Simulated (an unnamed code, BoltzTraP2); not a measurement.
## Ba2SeO (invented, CuAu-ordered zincblende type): band edges, effective masses and transport

Wanted: the gap, valleys, effective masses and constant-relaxation-time transport of Ba2SeO (invented, CuAu-ordered zincblende type).

Calculated with the unnamed code; DFT PBE, scalar-relativistic, plane waves, PAW.

This is a report of a sequence of runs, with most program output left out.

### 1. The structure

Symmetry: P-4m2, No. 115, tetragonal system. The conventional cell has a = 4.948 Å, b = 4.948 Å, c = 6.997 Å, α = 90.00°, β = 90.00°, γ = 90.00°. O has 4 Ba at 3.03 Å nearest. Nearest to Se lie 4 Ba at 3.03 Å. Nearest to Ba lie 2 O at 3.03 Å and 2 Se at 3.03 Å. Farther neighbours and most contacts between anions are not listed.

### 2. A first look on a coarse mesh

A cheap first run: it tells metal from semiconductor and sets the mesh and the occupations of what follows.

Input file input.yaml:

```yaml
crystal:
  lattice:
    - [4.94797, 0.0, 0.0]
    - [0.0, 4.94797, 0.0]
    - [0.0, 0.0, 6.99749]
  atoms:
    - { symbol: O, position: [0.0, 0.0, 0.0] }
    - { symbol: Se, position: [0.5, 0.5, 0.5] }
    - { symbol: Ba, position: [0.0, 0.5, 0.25] }
    - { symbol: Ba, position: [0.5, 0.0, 0.75] }
kpoints:
  mp_grid: { grid: [4, 4, 4] }
hamiltonian:
  xc: pbe
scf:
  occupations: { method: gaussian, width: 0.1 }
output:
  forces: true
  stress: true
  eigenvalues: true
```

Started as:

```sh
> dft run input.yaml --threads 2 --pin off --max-ram 5120MiB --backend cpu --events-out ev --progress --plain --runs-dir out
```

The job ended after 3.7 s (2 threads of Intel Xeon Platinum 8488C (Sapphire Rapids), shared host; peak memory 0.46 GiB; 6.1 s of CPU time).

A gap read on the k-mesh alone can miss the band edges.

Numbers from this step:

```
free energy                         : -17940.2453 eV
pressure                            : -2.181 GPa
energy per atom                     : -4485.0613 eV
volume per atom                     : 42.83 Å³
VBM k                               : -0.5, -0.5, -0.5
CBM k                               : 0, 0, 0
gap on the ground-state mesh        : 1.448 eV
direct gap on the ground-state mesh : 1.561 eV
```

Force by atom:

```tsv
atom	x (eV/Å)	y (eV/Å)	z (eV/Å)	size
O1	0.00	0.00	0.00	0.00
Se2	0.00	0.00	0.00	0.00
Ba3	0.00	0.00	-2.04	2.04
Ba4	0.00	0.00	2.04	2.04
```

The cell starts stretched (-2.2 GPa), and the mesh shows a gap of 1.45 eV.

### 3. Rough relaxation

The start is far from rest, so a rough relaxation on the coarse mesh comes first.

input.yaml: that of step 2 with these lines changed.

```diff
@@ -20 +20,6 @@
   eigenvalues: true
+relax:
+  adjacent_minimum: "off"
+  f_tol: 0.05
+  max_steps: 80
+  cell: { stress_tol: 0.5 }
```

The job ended after 19 s (2 threads; peak memory 0.49 GiB).

The steps of the relaxation:

```tsv
step	energy less that of the first step (eV)	largest force component (eV/Å)	pressure (GPa)	volume (Å³)
1	0.0000	2.0439	-2.18	171.32
2	-0.6867	1.0578	-3.04	166.78
3	-1.1456	0.0521	-2.12	153.66
4	-1.2189	0.2606	-0.34	143.74
5	-1.2307	0.0326	-0.07	142.88
6*	-1.2252	0.0324	-0.15	142.88
```

Relaxation steps marked * repeat the geometry before them on a plane-wave basis chosen anew for their cell, so energy and pressure can jump there.

Forces are held to the 8 operations that the run works with; a distortion that breaks them can't arise in this run.

```tsv
conventional cell, symmetrised	before	after	change
a (Å)	4.948	4.646	-6.1 %
b (Å)	4.948	4.646	-6.1 %
c (Å)	6.997	6.618	-5.4 %
volume (Å³/atom)	42.83	35.72	-16.6 %
```

The atoms that moved most (Å, as changes of fractional coordinates times the final cell):

```tsv
atom	dx	dy	dz	length
Ba3	0.000	0.000	-0.406	0.406
Ba4	0.000	0.000	0.406	0.406
```

Final coordinates:

```xyz
4
Lattice="4.6464 0.0000 0.0000 0.0000 4.6464 0.0000 0.0000 0.0000 6.6182" Properties=species:S:1:pos:R:3 pbc="T T T"
O     0.0000    0.0000    0.0000
Se    2.3232    2.3232    3.3091
Ba    0.0000    2.3232    1.2487
Ba    2.3232    0.0000    5.3695
```

This step gave:

* free energy: -17941.4705 eV
* pressure: -0.1537 GPa
* energy per atom: -4485.3676 eV
* volume per atom: 35.72 Å³
* VBM k: 0, 0, 0
* gap on the ground-state mesh: 1.777 eV
* direct gap on the ground-state mesh: 1.777 eV

The relaxation ends with a largest force component of 0.032 eV/Å and a pressure of -0.15 GPa.

### 4. Relaxing the structure

Gaps and masses hang on the geometry, which is therefore relaxed at this level first.

Input file input.yaml:

```yaml
crystal:
  lattice:
    - [4.6463520653, 0.0, 0.0]
    - [0.0, 4.6463520653, 0.0]
    - [0.0, 0.0, 6.6182239669]
  atoms:
    - { symbol: O, position: [0.0, 0.0, 0.0] }
    - { symbol: Se, position: [0.5, 0.5, 0.5] }
    - { symbol: Ba, position: [0.0, 0.5, 0.1886813237] }
    - { symbol: Ba, position: [0.5, 0.0, 0.8113186763] }
kpoints:
  mp_grid: { grid: [6, 6, 4] }
hamiltonian:
  xc: pbe
scf:
  occupations: { method: gaussian, width: 0.02 }
output:
  forces: true
  stress: true
  eigenvalues: true
relax:
  adjacent_minimum: "off"
  f_tol: 0.005
  max_steps: 80
  cell: { stress_tol: 0.05 }
```

The job ended after 31 s (2 threads; peak memory 0.48 GiB).

Relaxation path:

```tsv
step	energy less that of the first step (eV)	largest force component (eV/Å)	pressure (GPa)	volume (Å³)
1	0.0000	0.0285	-0.16	142.88
2	-0.0007	0.0336	0.06	142.06
3	-0.0009	0.0149	0.06	141.98
4	-0.0009	0.0029	0.01	142.21
5	-0.0010	0.0026	-0.01	142.29
6	-0.0011	0.0057	-0.02	142.29
7	-0.0012	0.0030	-0.01	142.21
8*	-0.0009	0.0029	-0.01	142.21
```

Relaxation steps marked * repeat the geometry before them on a plane-wave basis chosen anew for their cell, so energy and pressure can jump there.

The run keeps the 8 symmetry operations that it works with, so distortions that break them were not tested.

```tsv
conventional cell, symmetrised	before	after	change
a (Å)	4.646	4.668	+0.5 %
b (Å)	4.646	4.668	+0.5 %
c (Å)	6.618	6.527	-1.4 %
volume (Å³/atom)	35.72	35.55	-0.5 %
```

This step gave:

```yaml
free_energy: -17941.4728 eV
pressure: -0.01392 GPa
energy_per_atom: -4485.3682 eV
volume_per_atom: 35.55 Å³
gap_on_the_ground_state_mesh: 1.830 eV
direct_gap_on_the_ground_state_mesh: 1.830 eV
```

The relaxation ends with a largest force component of 0.0029 eV/Å and a pressure of -0.01 GPa.

### 5. Tighter thresholds

The runs that follow take small differences, which need a base closer to rest than an ordinary relaxation gives.

input.yaml, the sections that differ from step 4:

```yaml
crystal:
  lattice:
    - [4.6678727567, 0.0, 0.0]
    - [0.0, 4.6678727567, 0.0]
    - [0.0, 0.0, 6.5266959482]
  atoms:
    - { symbol: O, position: [0.0, 0.0, 0.0] }
    - { symbol: Se, position: [0.5, 0.5, 0.5] }
    - { symbol: Ba, position: [0.0, 0.5, 0.1876489395] }
    - { symbol: Ba, position: [0.5, 0.0, 0.8123510605] }
scf:
  occupations: { method: fixed }
relax:
  adjacent_minimum: "off"
  f_tol: 0.001
  max_steps: 60
  cell: { stress_tol: 0.01 }
# kpoints, hamiltonian, output: as in step 4
```

Elapsed: 35 s, on 2 threads; peak memory 0.49 GiB; 68 s of CPU time.

Relaxation path:

```tsv
step	energy less that of the first step (eV)	largest force component (eV/Å)	pressure (GPa)	volume (Å³)
1	0.0000	0.0029	-0.01	142.21
2	-0.0001	0.0071	0.01	142.09
3	-0.0001	0.0012	0.00	142.12
4	-0.0001	0.0023	0.00	142.13
5	-0.0001	0.0046	0.00	142.12
6	-0.0001	0.0027	0.00	142.10
7	-0.0001	0.0005	0.00	142.09
8*	-0.0001	0.0005	0.00	142.09
```

Relaxation steps marked * repeat the geometry before them on a plane-wave basis chosen anew for their cell, so energy and pressure can jump there.

Forces are held to the 8 operations that the run works with; a distortion that breaks them can't arise in this run.

```tsv
conventional cell, symmetrised	before	after	change
a (Å)	4.668	4.679	+0.2 %
b (Å)	4.668	4.679	+0.2 %
c (Å)	6.527	6.491	-0.5 %
volume (Å³/atom)	35.55	35.52	-0.1 %
```

Final coordinates:

```xyz
4
Lattice="4.6786 0.0000 0.0000 0.0000 4.6786 0.0000 0.0000 0.0000 6.4911" Properties=species:S:1:pos:R:3 pbc="T T T"
O     0.0000    0.0000    0.0000
Se    2.3393    2.3393    3.2455
Ba    0.0000    2.3393    1.2131
Ba    2.3393    0.0000    5.2779
```

Numbers from this step:

| Quantity | Value |
| --- | --- |
| free energy | -17941.4729 eV |
| pressure | -4.74e-4 GPa |
| volume per atom | 35.52 Å³ |
| gap on the ground-state mesh | 1.843 eV |
| direct gap on the ground-state mesh | 1.843 eV |

### 6. Band mesh and path

Transport needs the bands over the whole zone. They are solved at fixed density on 12×12×10 points, with empty bands.

Input file input.yaml:

```yaml
crystal:
  lattice:
    - [4.6786248088, 0.0, 0.0]
    - [0.0, 4.6786248088, 0.0]
    - [0.0, 0.0, 6.4910753889]
  atoms:
    - { symbol: O, position: [0.0, 0.0, 0.0] }
    - { symbol: Se, position: [0.5, 0.5, 0.5] }
    - { symbol: Ba, position: [0.0, 0.5, 0.1868925938] }
    - { symbol: Ba, position: [0.5, 0.0, 0.8131074062] }
kpoints:
  mp_grid: { grid: [6, 6, 4] }
  band_path:
    path:
      - [[0.0, 0.0, 0.0], [0.0, 0.5, 0.0], [0.5, 0.5, 0.0], [0.0, 0.0, 0.0], [0.0, 0.0, 0.5], [0.0, 0.5, 0.5], [0.5, 0.5, 0.5], [0.0, 0.0, 0.5]]
      - [[0.0, 0.5, 0.0], [0.0, 0.5, 0.5]]
      - [[0.5, 0.5, 0.0], [0.5, 0.5, 0.5]]
    npoints: 8
hamiltonian:
  xc: pbe
scf:
  occupations: { method: gaussian, width: 0.01 }
  n_extra_bands: 10
output:
  eigenvalues: true
  boltztrap: { nscf_kmesh: [12, 12, 10] }
checkpoint:
  read: start.run
  write: ck
  compress: false
  write_wavefunctions: false
  write_every: 100000
```

Elapsed: 22 s, on 2 threads; peak memory 0.67 GiB; 43 s of CPU time.

This step gave:

* free energy: -17941.4730 eV

The electronic bands at the labelled points (eV, zero at the Fermi level of the run; v1 is the highest filled band, c1 the lowest empty one):

```tsv
point	v4	v3	v2	v1	c1	c2	c3	c4
Γ	-1.81	-1.81	-0.92	-0.92	0.92	2.34	3.24	4.16
halfway	-1.77	-1.68	-1.24	-1.03	1.47	2.94	3.30	3.36
X	-1.73	-1.62	-1.53	-1.13	2.14	3.00	3.43	3.85
halfway	-1.59	-1.54	-1.19	-1.11	2.08	3.08	3.12	3.85
M	-1.34	-1.25	-1.25	-1.02	2.25	2.70	3.43	3.43
halfway	-1.70	-1.47	-1.22	-1.14	1.75	3.02	3.21	3.54
Γ	-1.81	-1.81	-0.92	-0.92	0.92	2.34	3.24	4.16
halfway	-1.73	-1.73	-1.04	-1.04	1.50	2.47	3.50	4.24
Z	-1.60	-1.60	-1.21	-1.21	2.24	2.85	3.39	3.99
halfway	-1.68	-1.53	-1.42	-1.23	2.39	2.79	3.77	4.13
R	-1.69	-1.66	-1.55	-1.26	2.10	3.62	3.87	4.01
halfway	-1.58	-1.56	-1.35	-1.22	2.08	3.14	3.18	3.42
A	-1.53	-1.53	-1.31	-1.02	2.22	2.71	2.71	2.80
halfway	-1.71	-1.48	-1.40	-1.32	2.25	3.12	3.52	3.69
Z	-1.60	-1.60	-1.21	-1.21	2.24	2.85	3.39	3.99
jump to X	-1.73	-1.62	-1.53	-1.13	2.14	3.00	3.43	3.85
halfway	-1.72	-1.63	-1.54	-1.20	2.14	3.40	3.47	3.94
R	-1.69	-1.66	-1.55	-1.26	2.10	3.62	3.87	4.01
jump to M	-1.34	-1.25	-1.25	-1.02	2.25	2.70	3.43	3.43
halfway	-1.34	-1.34	-1.33	-1.02	2.23	2.75	3.04	3.04
A	-1.53	-1.53	-1.31	-1.02	2.22	2.71	2.71	2.80
```

On this path the gap is direct, 1.84 eV, with the valence top at Γ and the conduction bottom at Γ.

### 7. Locating the extrema

An extremum need not lie on a mesh point. Small steps around each candidate give slope and curvature, and a Newton step moves towards the true extremum.

input.yaml, the sections that differ from step 6:

```yaml
kpoints:
  mp_grid: { grid: [6, 6, 4] }
output:
  eigenvalues: true
  eigenstates:
    kpoints:
      - [0.416666667, 0.416666667, 0.0]
      - [0.45270557, 0.416666667, 0.0]
      - [0.416666667, 0.45270557, 0.0]
      - [0.416666667, 0.416666667, 0.05]
      - [0.44215002, 0.44215002, 0.0]
      - [0.44215002, 0.391183314, 0.0]
      - [0.44215002, 0.416666667, 0.035355339]
      - [0.44215002, 0.416666667, -0.035355339]
      - [0.416666667, 0.44215002, 0.035355339]
      - [0.416666667, 0.44215002, -0.035355339]
      - [0.380627763, 0.416666667, 0.0]
      - [0.416666667, 0.380627763, 0.0]
      - [0.416666667, 0.416666667, -0.05]
      - [0.391183314, 0.391183314, 0.0]
      - [0.391183314, 0.44215002, 0.0]
      - [0.391183314, 0.416666667, -0.035355339]
      - [0.391183314, 0.416666667, 0.035355339]
      - [0.416666667, 0.391183314, -0.035355339]
      - [0.416666667, 0.391183314, 0.035355339]
# crystal, hamiltonian, scf, checkpoint: as in step 6
```

Wall time 4.9 s (2 threads); peak memory 0.47 GiB.

### 8. Search between mesh points

input.yaml, the sections that differ from step 7:

```yaml
output:
  eigenvalues: true
  eigenstates:
    kpoints:
      - [0.424097249, 0.424097249, 0.0]
      - [0.436110216, 0.424097249, 0.0]
      - [0.424097249, 0.436110216, 0.0]
      - [0.424097249, 0.424097249, 0.016666667]
      - [0.4325917, 0.4325917, 0.0]
      - [0.4325917, 0.415602798, 0.0]
      - [0.4325917, 0.424097249, 0.011785113]
      - [0.4325917, 0.424097249, -0.011785113]
      - [0.424097249, 0.4325917, 0.011785113]
      - [0.424097249, 0.4325917, -0.011785113]
      - [0.412084281, 0.424097249, 0.0]
      - [0.424097249, 0.412084281, 0.0]
      - [0.424097249, 0.424097249, -0.016666667]
      - [0.415602798, 0.415602798, 0.0]
      - [0.415602798, 0.4325917, 0.0]
      - [0.415602798, 0.424097249, -0.011785113]
      - [0.415602798, 0.424097249, 0.011785113]
      - [0.424097249, 0.415602798, -0.011785113]
      - [0.424097249, 0.415602798, 0.011785113]
# crystal, kpoints, hamiltonian, scf, checkpoint: as in step 7
```

Wall time 4.9 s (2 threads); peak memory 0.47 GiB.

### 9. Effective masses

Central differences along 13 directions give the curvature at each extremum. Two step lengths are used, which the caption names.

input.yaml, the sections that differ from step 8:

```yaml
output:
  eigenvalues: true
  eigenstates:
    kpoints:
      - [0.0, 0.0, 0.0]
      - [0.00595701, 0.0, 0.0]
      - [0.0, 0.00595701, 0.0]
      - [0.0, 0.0, 0.008264694]
      - [0.004212242, 0.004212242, 0.0]
      - [0.004212242, -0.004212242, 0.0]
      - [0.004212242, 0.0, 0.005844021]
      - [0.004212242, 0.0, -0.005844021]
      [... 151 more points cut here ...]
# crystal, kpoints, hamiltonian, scf, checkpoint: as in step 8
```

The job ended after 18 s (2 threads; peak memory 0.66 GiB; 35 s of CPU time).

Numbers from this step:

* gap: 1.843 eV
* least direct gap at the extrema: 1.843 eV

Principal masses from central differences at 0.008 and 0.03 1/Å; none where several bands meet, where no mass tensor could be fitted or where the gap at the point is too small for a parabola. Band extrema:

```tsv
band	point	k1	k2	k3	valleys in the zone	degeneracy	E - E_VBM (eV)	direct gap there (eV)	m1 (m_e)	m2 (m_e)	m3 (m_e)	DOS mass of one valley (m_e)	conductivity mass (m_e)	non-parabolicity (1/eV)
conduction	Γ	0	0	0	1	1	1.843	1.843	0.319	0.476	0.476	0.417	0.409	-
valence	Γ	0	0	0	1	2	0	1.843	-	-	-	-	-	-
valence	Γ-M 0.84	0.4219	0.4219	0	4	1	-0.0841	3.156	2.48	6.43	6.84	4.78	4.26	-
```

Cartesian directions of the cell. Directional masses, by row:

```tsv
band	point	branch from the edge	offset from the edge (eV)	m along 100 (m_e)	m along 010 (m_e)	m along 001 (m_e)	m along 110 (m_e)	m along 101 (m_e)	m along 011 (m_e)	m along 111 (m_e)
conduction	Γ	1	0	0.477	0.477	0.319	0.476	0.382	0.382	0.409
valence	Γ	1	0	3.27	3.27	1.61	1.63	2.16	2.16	1.64
valence	Γ	2	0	0.9	0.9	1.61	1.24	1.15	1.15	1.33
valence	Γ-M 0.84	1	0	3.6	3.6	6.76	2.47	4.73	4.73	3.14
```

Band alignment, in eV, zero at the valence-band maximum:

```tsv
	energy (eV)
conduction Γ	1.84
valence Γ	0.00
valence Γ	0.00
valence Γ-M 0.84	-0.08
```

The refined gap is 1.843 eV, within a few meV of the value on the ground-state mesh. Spin–orbit coupling is left out, and with these heavy atoms it can move the edges and change the masses.

(Continued in part 2 of 2.)

[Launcher and loader lines and one remark on files are left out of these logs.]

[Logs are printed without paths, hosts, clocks, repeated set-up lines and the standing remarks that a program may print on its own settings, such as how far it seeks lower states.]

[Hosts, paths, dates, database ids (printed as entryN), source tags and the programs' standing remarks are cut or masked in the printed files.]
